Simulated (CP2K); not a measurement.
# NEXAFS of benzoic acid from linear-response TDDFT

Aim: the absorption lines of gas-phase benzoic acid (C K edge), atom by atom, and how they depend on functional, basis and the core-level correction.

Main program and level: CP2K 2026.2; linear-response TDDFT with core-valence separation, all-electron GAPW.

Report form: the programs' logs are mostly left out.

## 1. Set-up

Bond lengths: O1–C2 1.345 Å, C2–O3 1.217 Å, C2–C4 1.483 Å, C4–C5 1.401 Å, C5–C6 1.397 Å, C6–C7 1.395 Å, C7–C8 1.395 Å, C4–C9 1.401 Å, C8–C9 1.396 Å, O1–H10 0.980 Å, C5–H11 1.087 Å, C6–H12 1.087 Å, C7–H13 1.087 Å, C8–H14 1.087 Å. Angles: O1–C2–O3 121.2°, O1–C2–C4 112.9°, O3–C2–C4 125.9°, C2–O1–H10 103.7°, C2–C4–C5 122.1°, C2–C4–C9 118.3°, C5–C4–C9 119.6°, C4–C5–C6 120.0°, C4–C5–H11 120.7°, C6–C5–H11 119.2°, C5–C6–C7 120.1°, C5–C6–H12 119.9°, C7–C6–H12 120.0°, C6–C7–C8 120.1°.

## 2. Geometry

The start structure is a rough guess, built from the bonding pattern.

run.inp

```
&GLOBAL
  PROJECT mol
  RUN_TYPE GEO_OPT
  PRINT_LEVEL LOW
  PREFERRED_DIAG_LIBRARY SCALAPACK
&END GLOBAL
&MOTION
  &GEO_OPT
    OPTIMIZER BFGS
    MAX_ITER 60
    MAX_FORCE 6.0E-4
    MAX_DR 6.0E-3
    RMS_DR 3.0E-3
  &END GEO_OPT
&END MOTION
&FORCE_EVAL
  &DFT
    BASIS_SET_FILE_NAME BASIS_MOLOPT_UZH
    POTENTIAL_FILE_NAME POTENTIAL_UZH
    CHARGE 0
    &MGRID
      CUTOFF 320
      REL_CUTOFF 40
    &END MGRID
    &SCF
      EPS_SCF 1.0E-6
      MAX_SCF 60
    &END SCF
    &XC
      &XC_FUNCTIONAL PBE
      &END XC_FUNCTIONAL
    &END XC
  &END DFT
  &SUBSYS
    &CELL
      ABC 14 14 14
      PERIODIC XYZ
    &END CELL
    &TOPOLOGY
      &CENTER_COORDINATES
      &END CENTER_COORDINATES
    &END TOPOLOGY
    &COORD
      O     2.741700   -0.883700    0.007600
      C     2.080300    0.287300   -0.016800
      O     2.677400    1.347700   -0.044700
      C     0.607200    0.118700   -0.005700
      C     0.003400   -1.144600    0.026900
      C    -1.389000   -1.253800    0.036200
      C    -2.180400   -0.105200    0.013000
      C    -1.584000    1.155100   -0.019500
      C    -0.192500    1.268500   -0.028900
      H     3.685000   -0.618200   -0.003200
      H     0.607200   -2.048500    0.045300
      H    -1.856200   -2.235300    0.061600
      H    -3.264300   -0.192600    0.020300
      H    -2.201800    2.049600   -0.037600
      H     0.265900    2.255200   -0.054400
    &END COORD
    &KIND O
      BASIS_SET TZV2P-MOLOPT-PBE-GTH-q6
      POTENTIAL GTH-PBE-q6
    &END KIND
    &KIND C
      BASIS_SET TZV2P-MOLOPT-PBE-GTH-q4
      POTENTIAL GTH-PBE-q4
    &END KIND
    &KIND H
      BASIS_SET TZV2P-MOLOPT-PBE-GTH-q1
      POTENTIAL GTH-PBE-q1
    &END KIND
  &END SUBSYS
&END FORCE_EVAL
```

Started as:

```
> OMP_NUM_THREADS=2 cp2k.psmp -i run.inp -o run.out
```

It took 5.5 min on 2 threads of Intel Xeon 6975P-C (Granite Rapids), shared host; peak memory 1.6 GiB; 9.3 min of CPU time.

The optimisation converged. Bond lengths (Å): O1–C2 1.377, C2–O3 1.224, C2–C4 1.485, C4–C5 1.405, C4–C9 1.404, C5–C6 1.395, C6–C7 1.399, C7–C8 1.399, C8–C9 1.394, O–H 0.979, C–H 1.088 to 1.090.

## 3. C K edge, PBEh(45%), aug-cc-pVDZ

One atom of each bonding pattern is excited: C2 (bonded to C and 2 O), C4 (bonded to 3 C), C5 (bonded to 2 C and H), C6 (bonded to 2 C and H) and C7 (bonded to 2 C and H). In this conformer some atoms with the same bonds differ in their surroundings; their lines aren't computed.

run.inp

```
&GLOBAL
  PROJECT mol
  RUN_TYPE ENERGY
  PRINT_LEVEL LOW
  PREFERRED_DIAG_LIBRARY SCALAPACK
&END GLOBAL
&FORCE_EVAL
  &DFT
    BASIS_SET_FILE_NAME EMSL_BASIS_SETS
    POTENTIAL_FILE_NAME POTENTIAL
    AUTO_BASIS RI_XAS MEDIUM
    CHARGE 0
    &MGRID
      CUTOFF 300
      REL_CUTOFF 50
      NGRIDS 5
    &END MGRID
    &QS
      METHOD GAPW
    &END QS
    &POISSON
      PERIODIC NONE
      PSOLVER WAVELET
    &END POISSON
    &SCF
      SCF_GUESS ATOMIC
      EPS_SCF 1.0E-07
      MAX_SCF 60
    &END SCF
    &XC
      &XC_FUNCTIONAL
        &HYB_GGA_XC_PBEH
          _BETA 0.45
        &END HYB_GGA_XC_PBEH
      &END XC_FUNCTIONAL
      &HF
        FRACTION 0.45
        &MEMORY
          MAX_MEMORY 6000
        &END MEMORY
      &END HF
    &END XC
    &XAS_TDP
      &DONOR_STATES
        DEFINE_EXCITED BY_INDEX
        ATOM_LIST 2 4 5 6 7
        STATE_TYPES 1s 1s 1s 1s 1s
        N_SEARCH 9
        LOCALIZE
      &END DONOR_STATES
      TAMM_DANCOFF T
      N_EXCITED 30
      GRID C 150 200
      &KERNEL
        RI_REGION 3
        &XC_FUNCTIONAL
          &HYB_GGA_XC_PBEH
            _BETA 0.45
          &END HYB_GGA_XC_PBEH
        &END XC_FUNCTIONAL
        &EXACT_EXCHANGE
          FRACTION 0.45
        &END EXACT_EXCHANGE
      &END KERNEL
    &END XAS_TDP
    &LOCALIZE
    &END LOCALIZE
  &END DFT
  &SUBSYS
    &CELL
      ABC 15 15 15
      PERIODIC NONE
    &END CELL
    &TOPOLOGY
      &CENTER_COORDINATES
      &END CENTER_COORDINATES
    &END TOPOLOGY
    &COORD
      O     2.754931   -0.884272    0.010375
      C     2.073641    0.311412   -0.029649
      O     2.662117    1.384088   -0.076896
      C     0.599395    0.131764   -0.007162
      C     0.009992   -1.142663    0.029529
      C    -1.379431   -1.265290    0.041569
      C    -2.184947   -0.121768    0.020452
      C    -1.599749    1.149057   -0.012654
      C    -0.211625    1.277396   -0.026379
      H     3.700313   -0.629905   -0.013634
      H     0.642890   -2.027336    0.046095
      H    -1.835527   -2.254718    0.069632
      H    -3.270472   -0.221842    0.029269
      H    -2.228660    2.038837   -0.026477
      H     0.267132    2.255241   -0.054069
    &END COORD
    &KIND O
      BASIS_SET aug-cc-pVDZ
      POTENTIAL ALL
    &END KIND
    &KIND C
      BASIS_SET aug-cc-pVDZ
      POTENTIAL ALL
    &END KIND
    &KIND H
      BASIS_SET aug-cc-pVDZ
      POTENTIAL ALL
    &END KIND
  &END SUBSYS
&END FORCE_EVAL
```

The job ended after 2.7 min (2 threads; peak memory 3.9 GiB; 4.7 min of CPU time).

261 basis functions. The leading line of an atom is its first one with 35 % of the strongest within 2.5 eV of its lowest line over the strength cut. The first lines with a strength over 0.0015, states within 0.01 eV together:

```
                    atom  energy (eV)  states  strength, one atom
C2 (bonded to C and 2 O)       283.33       1              0.0679
                               288.11       2              0.0174
                               289.56       1              0.0018
                               289.90       1              0.0066
                               290.01       1              0.0035
                               290.40       1              0.0141
                               290.68       1              0.0031
      C4 (bonded to 3 C)       281.36       1              0.0344
                               284.89       1              0.0205
                               285.24       1              0.0024
                               286.50       1              0.0020
                               287.27       1              0.0024
                               287.62       1              0.0032
                               287.64       1              0.0015
C5 (bonded to 2 C and H)       280.99       1              0.0518
                               283.06       1              0.0024
                               284.77       1              0.0083
                               285.74       1              0.0025
                               286.27       1              0.0024
                               286.35       1              0.0016
                               286.99       1              0.0035
C6 (bonded to 2 C and H)       281.43       1              0.0509
                               284.40       1              0.0113
                               285.57       1              0.0016
                               285.95       1              0.0068
                               286.17       1              0.0017
                               287.19       1              0.0051
                               288.08       1              0.0016
C7 (bonded to 2 C and H)       281.04       1              0.0511
                               284.51       1              0.0117
                               285.74       1              0.0020
                               285.89       1              0.0099
                               287.00       1              0.0030
                               287.35       1              0.0019
                               287.39       1              0.0029
```

On this uncorrected scale the thresholds (GW2X ionisation energy less its shift, from the run below) lie at C2 290.0, C4 286.8, C5 286.6, C6 286.5 and C7 286.6 eV; lines above them are discretised continuum.

Broadened with Gaussians of full width 0.5 eV, alike atoms added (oscillator strength per eV; rows of zeros left out):

```
E (eV)    sum     C2     C4     C5
280.50  0.011  0.000  0.000  0.007
280.75  0.091  0.000  0.001  0.050
281.00  0.219  0.000  0.015  0.097
281.25  0.228  0.000  0.056  0.047
281.50  0.157  0.000  0.052  0.006
281.75  0.043  0.000  0.012  0.000
282.00  0.003  0.000  0.001  0.000
282.25  0.001  0.000  0.000  0.000
282.50  0.002  0.000  0.000  0.000
282.75  0.007  0.003  0.000  0.002
283.00  0.043  0.038  0.000  0.004
283.25  0.122  0.118  0.000  0.003
283.50  0.093  0.093  0.000  0.001
283.75  0.019  0.018  0.000  0.000
284.00  0.006  0.001  0.000  0.000
284.25  0.028  0.000  0.000  0.001
284.50  0.055  0.000  0.007  0.007
284.75  0.064  0.000  0.031  0.015
285.00  0.047  0.000  0.036  0.009
285.25  0.019  0.000  0.014  0.002
285.50  0.022  0.000  0.003  0.005
285.75  0.043  0.000  0.003  0.008
286.00  0.046  0.000  0.002  0.007
286.25  0.030  0.000  0.003  0.009
286.50  0.018  0.000  0.005  0.006
286.75  0.016  0.000  0.005  0.005
287.00  0.027  0.000  0.003  0.007
287.25  0.038  0.000  0.007  0.008
287.50  0.041  0.001  0.012  0.012
287.75  0.041  0.008  0.017  0.009
288.00  0.076  0.029  0.026  0.015
288.25  0.102  0.027  0.033  0.031
288.50  0.076  0.006  0.024  0.024
288.75  0.061  0.000  0.023  0.010
289.00  0.062  0.001  0.023  0.007
289.25  0.054  0.002  0.018  0.006
289.50  0.072  0.007  0.033  0.009
```

## 4. GW2X correction, C K edge

Changed: GW2X switched on. The orbitals of the earlier run with this functional and basis are copied in, so most of the SCF is skipped.

run.inp, as its differences from that of step 3:

```diff
@@ -25,3 +25,3 @@
     &SCF
-      SCF_GUESS ATOMIC
+      SCF_GUESS RESTART
       EPS_SCF 1.0E-07
@@ -64,2 +64,4 @@
       &END KERNEL
+      &GW2X
+      &END GW2X
     &END XAS_TDP
```

The job ended after 67 s (2 threads; peak memory 4.2 GiB; 2 min of CPU time).

The closing ENERGY line (-418.355 Ha) differs from the SCF total energy (-420.430 Ha); it is printed after the GW2X step and isn't used here.

Against PBEh(45%) in aug-cc-pVDZ, the leading lines move by +6.58 eV (C2, to 289.91), +5.56 eV (C4, to 286.92), +5.79 eV (C5, to 286.78), +5.84 eV (C6, to 287.27) and +5.75 eV (C7, to 286.79).

| atom | GW2X shift (eV) | core ionisation energy (eV) | leading line (eV) | term value (eV) |
| --- | --- | --- | --- | --- |
| C2 | 6.58 | 296.57 | 289.91 | 6.66 |
| C4 | 5.55 | 292.32 | 286.92 | 5.40 |
| C5 | 5.78 | 292.39 | 286.78 | 5.61 |
| C6 | 5.84 | 292.32 | 287.27 | 5.05 |
| C7 | 5.76 | 292.38 | 286.79 | 5.59 |

## 5. Another functional, C K edge

Changed: functional from PBEh(45%) to PBE0.

run.inp, as its differences from that of step 3:

```diff
@@ -32,3 +32,2 @@
         &HYB_GGA_XC_PBEH
-          _BETA 0.45
         &END HYB_GGA_XC_PBEH
@@ -36,3 +35,3 @@
       &HF
-        FRACTION 0.45
+        FRACTION 0.25
         &MEMORY
@@ -57,3 +56,2 @@
           &HYB_GGA_XC_PBEH
-            _BETA 0.45
           &END HYB_GGA_XC_PBEH
@@ -61,3 +59,3 @@
         &EXACT_EXCHANGE
-          FRACTION 0.45
+          FRACTION 0.25
         &END EXACT_EXCHANGE
```

Elapsed: 2.7 min, on 2 threads; peak memory 3.9 GiB.

Against PBEh(45%) in aug-cc-pVDZ, the leading lines move by -5.31 eV (C2, to 278.02), -5.95 eV (C4, to 275.41), -5.70 eV (C5, to 275.29), -5.80 eV (C6, to 275.63) and -5.72 eV (C7, to 275.32); the strength of C2's goes from 0.0679 to 0.0457. The next line of C2 over the strength cut lies 3.24 eV higher, against 4.78.

## 6. Another basis, C K edge

Changed: basis from aug-cc-pVDZ to pc-2.

run.inp, as its differences from that of step 3:

```diff
@@ -95,3 +95,3 @@
     &KIND O
-      BASIS_SET aug-cc-pVDZ
+      BASIS_SET pc-2
       POTENTIAL ALL
@@ -99,3 +99,3 @@
     &KIND C
-      BASIS_SET aug-cc-pVDZ
+      BASIS_SET pc-2
       POTENTIAL ALL
@@ -103,3 +103,3 @@
     &KIND H
-      BASIS_SET aug-cc-pVDZ
+      BASIS_SET pc-2
       POTENTIAL ALL
```

Elapsed: 3.8 min, on 2 threads; peak memory 7 GiB; 7 min of CPU time.

Against PBEh(45%) in aug-cc-pVDZ, the leading lines move by -0.26 eV (C2, to 283.07), -0.30 eV (C4, to 281.06), -0.25 eV (C5, to 280.74), -0.28 eV (C6, to 281.15) and -0.29 eV (C7, to 280.75); the strength of C2's goes from 0.0679 to 0.0714.

| atom | energy (eV) | states | strength, one atom |
| --- | --- | --- | --- |
| C2 (bonded to C and 2 O) | 283.07 | 1 | 0.0714 |
|  | 287.84 | 1 | 0.0157 |
|  | 288.23 | 1 | 0.0053 |
|  | 290.10 | 1 | 0.0067 |
| C4 (bonded to 3 C) | 281.06 | 1 | 0.0358 |
|  | 284.65 | 1 | 0.0219 |
|  | 285.47 | 1 | 0.0056 |
|  | 286.88 | 1 | 0.0017 |
| C5 (bonded to 2 C and H) | 280.74 | 1 | 0.0543 |
|  | 282.81 | 1 | 0.0025 |
|  | 284.83 | 1 | 0.0138 |
|  | 286.29 | 1 | 0.0045 |
| C6 (bonded to 2 C and H) | 281.15 | 1 | 0.0533 |
|  | 284.39 | 1 | 0.0167 |
|  | 285.78 | 1 | 0.0053 |
|  | 286.08 | 1 | 0.0015 |
| C7 (bonded to 2 C and H) | 280.75 | 1 | 0.0535 |
|  | 284.50 | 1 | 0.0172 |
|  | 285.72 | 1 | 0.0089 |
|  | 286.22 | 1 | 0.0021 |

## 7. Full TDDFT, C K edge

Changed: the Tamm–Dancoff approximation dropped. The orbitals of the earlier run with this functional and basis are copied in, so most of the SCF is skipped.

run.inp, as its differences from that of step 3:

```diff
@@ -25,3 +25,3 @@
     &SCF
-      SCF_GUESS ATOMIC
+      SCF_GUESS RESTART
       EPS_SCF 1.0E-07
@@ -50,3 +50,3 @@
       &END DONOR_STATES
-      TAMM_DANCOFF T
+      TAMM_DANCOFF F
       N_EXCITED 30
```

Elapsed: 64 s, on 2 threads; peak memory 3.9 GiB.

Against PBEh(45%) in aug-cc-pVDZ, the leading lines stay where they were.

## 8. The C K edge level by level

| level | exact exchange (%) | C2 (eV) | C4 (eV) | C5 (eV) | C6 (eV) | C7 (eV) |
| --- | --- | --- | --- | --- | --- | --- |
| PBE0 | 25 | 278.02 | 275.41 | 275.29 | 275.63 | 275.32 |
| PBEh(45%) | 45 | 283.33 | 281.36 | 280.99 | 281.43 | 281.04 |
| PBEh(45%) + GW2X | 45 | 289.91 | 286.92 | 286.78 | 287.27 | 286.79 |

Leading lines.

## 9. Summary of results

```yaml
c_1s_ionisation_energy_pbeh_45_gw2x: C2 296.57, C4 292.32, C5 292.39, C6 292.32 and C7 292.38 eV
c_k_edge_leading_lines_pbeh_45_gw2x: C2 289.91 eV, C4 286.92 eV, C5 286.78 eV, C6 287.27 eV and C7 286.79 eV
```

What this shows: At the C K edge the leading line of C2 moves from 278.0 eV (PBE0) to 283.3 eV (PBEh(45%)); with GW2X it lies at 289.9 eV (PBEh(45%)). At PBEh(45%) + GW2X the leading lines run from C5 (bonded to 2 C and H) to C2 (bonded to C and 2 O) over 3.13 eV. Lines are vertical, at one geometry, with no vibrational structure. GW2X ionisation energies and lines can be off by 1 to 2 eV either way, and a good line position may hide errors that cancel. Atoms with the same bonds but other surroundings in this conformer are left out. These values hold no scalar relativity, about 0.1 eV for C 1s. Rydberg lines, and the discretised continuum above threshold, depend on the basis and the box.

[Logs are printed without paths, hosts, clocks, repeated set-up lines and the standing remarks that a program may print on its own settings, such as how far it seeks lower states.]

[Hosts, paths, dates, database ids (printed as entryN), source tags and the programs' standing remarks are cut or masked in the printed files.]
